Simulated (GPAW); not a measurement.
# Local fields in the sheet polarisability of TlTe (GaSe-type monolayer)

What do local fields do to the response of TlTe (GaSe-type monolayer)?

Method: LDA and many-body steps on it, plane waves, in GPAW 26.7.0.

### 1. Starting point

The cell holds 4 atoms: 2 Tl and 2 Te. Cell: a = 4.323 Å, b = 4.323 Å, c = 16.200 Å, α = 90.0°, β = 90.0°, γ = 120.0°. Vacuum lies along c.

Structure file:

```xyz
4
Lattice="4.3228 0.0000 0.0000 -2.1614 3.7436 0.0000 0.0000 0.0000 16.2000" Properties=species:S:1:pos:R:3
Tl    0.0000    2.4958    9.4909
Tl    0.0000    2.4958    6.7091
Te    2.1614    1.2479   10.8817
Te    2.1614    1.2479    5.3183
```

The structure was relaxed with LDA. The runs that relaxed it are not among those shown. Spin-orbit coupling is left out unless a step names it.

### 2. Empty states on the mesh, 9×9×1 mesh, 348 bands

This step: GPAW 26.7.0; DFT, LDA, plane waves, PAW.

The sums over transitions need many empty states on a uniform mesh; this step solves for them.

Input file run.py:

```python
import json
import numpy as np
from gpaw.mpi import world
from gpaw import GPAW

calc = GPAW('gs.gpw').fixed_density(kpts={'size': (9, 9, 1), 'gamma': True},
    nbands=406,
    convergence={'bands': 348},
    txt='nscf.txt')
calc.write('full.gpw', mode='all')
res = {}
kpts = calc.get_ibz_k_points()
res['kpts'] = kpts
res['eigenvalues'] = [calc.get_eigenvalues(kpt=k) for k in range(len(kpts))]
res['n_electrons'] = calc.get_number_of_electrons()

if world.rank == 0:
    with open('result.json', 'w') as f:
        json.dump(res, f, default=lambda x: x.tolist())
```

Launch:

```console
$ mpirun -n 4 gpaw python run.py
```

Numbers of over 12 decimals in the logs are rounded to 6 here.

What it wrote:

```text
Diagonalizing LCAO Hamiltonian
Converting LCAO to pw mode
convergence criteria:
- Maximum integral of absolute [eigenst]ate change: 4e-08 eV^2 / valence electron
maximum number of iterations: 100

SCF iterations
|iter     |     time |      energy | eigst |  dens |
|iter:   1|  |             | +4.42 |       |
|iter:   2|  |             | +3.25 |       |
|iter:   3|  |             | +2.15 |       |
[...]
|iter:  18|  |             | -7.00 |       |
|iter:  19|  |             | -7.23 |       |
|iter:  20|  |             | -7.43c|       |
SCF steps: 20
  __  _  _
 | _ |_)|_||  |
 |__||  | ||/\| - 26.7.0

Input parameters:
  mode=PW(ecut=450.000000),
  convergence={'bands': 348},
  gpts=array([24, 24, 80]),
  kpts=MonkhorstPack(size=(9, 9, 1), gamma=True),
  maxiter=100,
  nbands=406,
  occupations=Occupations(name='fermi-dirac', width=0.001, fixmagmom=False),
  parallel={},
  xc=XC(name='LDA')
# Writing to full.gpw (mode='all')
  [... matrices ...]

timing:  # [seconds]
  Total: 0.162  # ━━━━━━━━━━━━━━━━━━━━━━━━━━━━━━━━━━━━━━━━━━━━━━━━━━━━━━━━━━━
```

It took 6.7 min on 4 MPI ranks of Arm Neoverse V2, shared host; peak memory 1.8 GiB.

Numbers from this step:

- gap: 0.8372 eV
- k of the valence top: 0.1111, 0, 0
- k of the conduction bottom: 0, 0, 0
- least direct gap: 0.9147 eV
- k points computed: 12
- lowest point of the top converged band, above the valence top: 64.4489 eV

On this mesh the gap is 0.837 eV.

### 3. RPA response

The response function is computed on a frequency grid, with local fields up to the given cutoff.

This step: linear response, RPA, on LDA, plane waves, PAW.

Input file run.py:

```python
import json
import numpy as np
from gpaw.mpi import world
from gpaw.response.df import DielectricFunction

df = DielectricFunction('full.gpw',
    ecut=50,
    nbands=348,
    eta=0.2,
    frequencies={'type': 'nonlinear', 'domega0': 0.05, 'omega2': 10.0},
    intraband=False,
    truncation='2D',
    txt='df.txt')
res = {'optical': {}, 'eels': []}
for d in 'x':
    y0, y = df.get_polarizability(direction=d, xc='RPA', filename=None)
    res['optical'][d] = [y0.real, y0.imag, y.real, y.imag]
res['w'] = df.get_frequencies()
for q_c in [[0.1111111111, 0, 0], [0.2222222222, 0, 0], [0.4444444444, 0, 0], [0.7777777778, 0, 0], [1.2222222222, 0, 0]]:
    res['eels'].append(df.get_eels_spectrum(q_c=q_c, xc='RPA', filename=None))

if world.rank == 0:
    with open('result.json', 'w') as f:
        json.dump(res, f, default=lambda x: x.tolist())
```

Launch:

```console
$ mpirun -n 4 gpaw python run.py
```

What it wrote:

```text
Using integrator: PointIntegrator
NonLinearFrequencyDescriptor(from 0.000 to 77.361 eV, 369 points)
Nonperiodic BCs:  [False False  True]
Using integrator: PointIntegrator
NonLinearFrequencyDescriptor(from 0.000 to 77.361 eV, 369 points)
Nonperiodic BCs:  [False False  True]

Calculating chi0 body with:
    Ground state adapter containing:
    Number of spins: 1
    Number of kpoints: 81
    Number of irreducible kpoints: 12
    Number of completely occupied states: 19
    Number of partially occupied states: 19
    Occupied states memory: 13.359375 M / cpu

    Linear response parametrization:
    q_c: [0.0, 0.0, 0.0]
    Number of frequency points: 369
    Planewave cutoff: 50.0
    Number of bands: 348
    Number of planewaves: 229
    Broadening (eta): 0.2
    comm.size: 4
    kncomm.size: 4
    blockcomm.size: 1

    Memory estimate of potentially large arrays:
        chi0_wGG: 295.268692 M / cpu
Integrating chi0 body.

Symmetries of q_c:
    Direct symmetries (Uq -> q): 12
    Indirect symmetries (TUq -> q): 12
In total 24 allowed symmetries.

  [... matrices ...]
12 groups of equivalent kpoints. 85.185185% reduction.

Integral kind: spectral function

Calculating chi0 optical extensions with:
    Ground state adapter containing:
    Number of spins: 1
    Number of kpoints: 81
    Number of irreducible kpoints: 12
    Number of completely occupied states: 19
    Number of partially occupied states: 19
    Occupied states memory: 13.359375 M / cpu

    Linear response parametrization:
    Number of frequency points: 369
    Planewave cutoff: 50.0
    Number of bands: 348
    Number of planewaves: 229
    Broadening (eta): 0.2
Integrating chi0 head and wings.

Symmetries of q_c:
    Direct symmetries (Uq -> q): 12
    Indirect symmetries (TUq -> q): 12
In total 24 allowed symmetries.

  [... matrices ...]
12 groups of equivalent kpoints. 85.185185% reduction.

Integral kind: spectral function wings

Calculating chi0 body with:
    Ground state adapter containing:
    Number of spins: 1
    Number of kpoints: 81
    Number of irreducible kpoints: 12
    Number of completely occupied states: 19
    Number of partially occupied states: 19
    Occupied states memory: 13.359375 M / cpu

    Linear response parametrization:
    q_c: [0.1111111111, 0.0, 0.0]
    Number of frequency points: 369
    Planewave cutoff: 50.0
    Number of bands: 348
    Number of planewaves: 227
    Broadening (eta): 0.2
    comm.size: 4
    kncomm.size: 4
    blockcomm.size: 1

    Memory estimate of potentially large arrays:
        chi0_wGG: 290.133682 M / cpu
Integrating chi0 body.

Symmetries of q_c:
    Direct symmetries (Uq -> q): 4
    Indirect symmetries (TUq -> q): 0
In total 4 allowed symmetries.

  [... matrices ...]
45 groups of equivalent kpoints. 44.444444% reduction.

Integral kind: spectral function

[... 4 further calls ...]
```

It took 5 min on 4 MPI ranks; peak memory 4.6 GiB.

Numbers from this step:

```
static polarisability of the sheet (Å) : 8.714
the same without local fields          : 9.938
```

The static value is 8.71.

The Im polarisability of the sheet has structure finer than the step of the table below, so its rows give means over 1 eV, whole bins alone (the curve runs from 0 to 39.8 eV). Peaks (eV: height): xx, no local fields 1.0: 4.55, 2.2: 10.8, 3.0: 10.5; xx, local fields 1.0: 4.32, 2.2: 8.90, 3.0: 9.41.

RPA, broadening 0.2 eV. The Im polarisability of the sheet by photon energy; means over each step:

```csv
photon energy (eV),"xx, no local fields (Å)","xx, local fields (Å)"
1,3.09,2.84
2,7.60,6.31
3,9.42,8.32
4,6.89,5.68
5,6.26,5.04
6,4.21,4.06
7,2.03,2.09
8,1.37,1.28
9,1.28,1.02
10,0.985,0.810
11,0.671,0.645
12,0.452,0.471
13,0.385,0.375
14,0.385,0.345
15,0.440,0.394
16,0.370,0.337
17,0.294,0.312
18,0.234,0.255
19,0.221,0.248
20,0.187,0.216
21,0.181,0.194
22,0.172,0.187
23,0.171,0.189
24,0.156,0.177
25,0.147,0.149
26,0.142,0.142
27,0.142,0.141
28,0.139,0.146
29,0.131,0.136
30,0.114,0.116
31,0.106,0.103
32,0.102,0.0938
33,0.0919,0.0855
34,0.0940,0.0818
35,0.0892,0.0824
36,0.0806,0.0730
37,0.0881,0.0746
38,0.0815,0.0763
39,0.0788,0.0734
```

### 4. RPA response, fewer bands (9×9×1 mesh, 24 bands, screening to 50 eV, broadening 0.2 eV)

run.py: that of step 3 with these lines changed.

```diff
@@ -7,3 +7,3 @@
     ecut=50,
-    nbands=348,
+    nbands=24,
     eta=0.2,
@@ -18,3 +18,3 @@
 res['w'] = df.get_frequencies()
-for q_c in [[0.1111111111, 0, 0], [0.2222222222, 0, 0], [0.4444444444, 0, 0], [0.7777777778, 0, 0], [1.2222222222, 0, 0]]:
+for q_c in []:
     res['eels'].append(df.get_eels_spectrum(q_c=q_c, xc='RPA', filename=None))
```

Launch:

```console
$ mpirun -n 4 gpaw python run.py
```

What it wrote:

```text
Using integrator: PointIntegrator
NonLinearFrequencyDescriptor(from 0.000 to 17.071 eV, 201 points)
Nonperiodic BCs:  [False False  True]
Using integrator: PointIntegrator
NonLinearFrequencyDescriptor(from 0.000 to 17.071 eV, 201 points)
Nonperiodic BCs:  [False False  True]

Calculating chi0 body with:
    Ground state adapter containing:
    Number of spins: 1
    Number of kpoints: 81
    Number of irreducible kpoints: 12
    Number of completely occupied states: 19
    Number of partially occupied states: 19
    Occupied states memory: 13.359375 M / cpu

    Linear response parametrization:
    q_c: [0.0, 0.0, 0.0]
    Number of frequency points: 201
    Planewave cutoff: 50.0
    Number of bands: 24
    Number of planewaves: 229
    Broadening (eta): 0.2
    comm.size: 4
    kncomm.size: 4
    blockcomm.size: 1

    Memory estimate of potentially large arrays:
        chi0_wGG: 160.837418 M / cpu
Integrating chi0 body.

Symmetries of q_c:
    Direct symmetries (Uq -> q): 12
    Indirect symmetries (TUq -> q): 12
In total 24 allowed symmetries.

  [... matrices ...]
12 groups of equivalent kpoints. 85.185185% reduction.

Integral kind: spectral function

Calculating chi0 optical extensions with:
    Ground state adapter containing:
    Number of spins: 1
    Number of kpoints: 81
    Number of irreducible kpoints: 12
    Number of completely occupied states: 19
    Number of partially occupied states: 19
    Occupied states memory: 13.359375 M / cpu

    Linear response parametrization:
    Number of frequency points: 201
    Planewave cutoff: 50.0
    Number of bands: 24
    Number of planewaves: 229
    Broadening (eta): 0.2
Integrating chi0 head and wings.

Symmetries of q_c:
    Direct symmetries (Uq -> q): 12
    Indirect symmetries (TUq -> q): 12
In total 24 allowed symmetries.

  [... matrices ...]
12 groups of equivalent kpoints. 85.185185% reduction.

Integral kind: spectral function wings
```

Run time: 7 s. Hardware: 4 MPI ranks; peak memory 2.4 GiB; 26 s of CPU time.

This step gave:

```yaml
static_polarisability_of_the_sheet_a: 8.268
the_same_without_local_fields: 9.327
```

### 5. RPA response, scissors (9×9×1 mesh, 348 bands, screening to 50 eV, broadening 0.2 eV)

run.py: that of step 4 with these lines changed.

```diff
@@ -7,3 +7,3 @@
     ecut=50,
-    nbands=24,
+    nbands=348,
     eta=0.2,
@@ -12,2 +12,3 @@
     truncation='2D',
+    eshift=0.5,
     txt='df.txt')
```

Launch:

```console
$ mpirun -n 4 gpaw python run.py
```

What it wrote:

```text
Using integrator: PointIntegrator
NonLinearFrequencyDescriptor(from 0.000 to 77.361 eV, 369 points)
Nonperiodic BCs:  [False False  True]
Using integrator: PointIntegrator
NonLinearFrequencyDescriptor(from 0.000 to 77.361 eV, 369 points)
Nonperiodic BCs:  [False False  True]

Calculating chi0 body with:
    Ground state adapter containing:
    Number of spins: 1
    Number of kpoints: 81
    Number of irreducible kpoints: 12
    Number of completely occupied states: 19
    Number of partially occupied states: 19
    Occupied states memory: 13.359375 M / cpu

    Linear response parametrization:
    q_c: [0.0, 0.0, 0.0]
    Number of frequency points: 369
    Planewave cutoff: 50.0
    Number of bands: 348
    Number of planewaves: 229
    Broadening (eta): 0.2
    comm.size: 4
    kncomm.size: 4
    blockcomm.size: 1

    Memory estimate of potentially large arrays:
        chi0_wGG: 295.268692 M / cpu
Integrating chi0 body.

Symmetries of q_c:
    Direct symmetries (Uq -> q): 12
    Indirect symmetries (TUq -> q): 12
In total 24 allowed symmetries.

  [... matrices ...]
12 groups of equivalent kpoints. 85.185185% reduction.

Integral kind: spectral function

Calculating chi0 optical extensions with:
    Ground state adapter containing:
    Number of spins: 1
    Number of kpoints: 81
    Number of irreducible kpoints: 12
    Number of completely occupied states: 19
    Number of partially occupied states: 19
    Occupied states memory: 13.359375 M / cpu

    Linear response parametrization:
    Number of frequency points: 369
    Planewave cutoff: 50.0
    Number of bands: 348
    Number of planewaves: 229
    Broadening (eta): 0.2
Integrating chi0 head and wings.

Symmetries of q_c:
    Direct symmetries (Uq -> q): 12
    Indirect symmetries (TUq -> q): 12
In total 24 allowed symmetries.

  [... matrices ...]
12 groups of equivalent kpoints. 85.185185% reduction.

Integral kind: spectral function wings
```

Elapsed: 36 s, on 4 MPI ranks; peak memory 4.5 GiB; 2.4 min of CPU time.

Numbers from this step:

```
static polarisability of the sheet (Å) : 7.205
the same without local fields          : 8.187
```

The static value is 7.21.

### 6. RPA response, more bands than the file holds (9×9×1 mesh, 1044 bands, screening to 30 eV, broadening 0.2 eV)

run.py: that of step 5 with these lines changed.

```diff
@@ -6,4 +6,4 @@
 df = DielectricFunction('full.gpw',
-    ecut=50,
-    nbands=348,
+    ecut=30,
+    nbands=1044,
     eta=0.2,
@@ -12,3 +12,2 @@
     truncation='2D',
-    eshift=0.5,
     txt='df.txt')
```

Launch:

```console
$ mpirun -n 4 gpaw python run.py
```

What it wrote:

```text

--- the script ended with ---
AssertionError: (1044, 406)
```

Run time: 12 s. Hardware: 4 MPI ranks; peak memory 0.68 GiB.

The run stopped with an error after 12 s.

The fault put into this input: more bands than the file holds.

### 7. The runs together

Times are wall times on 4 MPI ranks of Arm Neoverse V2, shared host, good to a factor of about two.

The polarisability of a sheet is α = (ε − 1) L / 4π, with L the height of the cell, and does not depend on L.

```csv
run,static polarisability (Å),without local fields,time
RPA response,8.71,9.94,5 min
"RPA response, fewer bands (9×9×1 mesh, 24 bands, screening to 50 eV, broadening 0.2 eV)",8.27,9.33,7 s
"RPA response, scissors (9×9×1 mesh, 348 bands, screening to 50 eV, broadening 0.2 eV)",7.21,8.19,36 s
```

### 8. Results

```json
{
 "RPA response": "static polarisability (Å) 8.71",
 "RPA response, fewer bands (9×9×1 mesh, 24 bands, screening to 50 eV, broadening 0.2 eV)": "static polarisability (Å) 8.27",
 "RPA response, scissors (9×9×1 mesh, 348 bands, screening to 50 eV, broadening 0.2 eV)": "static polarisability (Å) 7.21"
}
```

**Reading.** In the optical limit the electronic static polarisability (Å) is 8.71, against 9.94 without local fields. RPA response, fewer bands (9×9×1 mesh, 24 bands, screening to 50 eV, broadening 0.2 eV): static polarisability (Å) = 8.27. RPA response, scissors (9×9×1 mesh, 348 bands, screening to 50 eV, broadening 0.2 eV): static polarisability (Å) = 7.21. ε(0) converges slowly with a Γ-centred mesh, and this one is not shown settled. Unless a shift is named, the levels are those of the density functional, and only a kernel with a long-range part can bind an exciton.

[Paths, hosts, dates, memory and timing lines, banners, echoed tables and standing remarks are left out of the program output.]

[Logs are printed without paths, hosts, clocks, repeated set-up lines and the standing remarks that a program may print on its own settings, such as how far it seeks lower states.]

[Runs of the session that timed out or met a known fault of the program may be left out.]

[Hosts, paths, dates, database ids (printed as entryN), source tags and the programs' standing remarks are cut or masked in the printed files.]
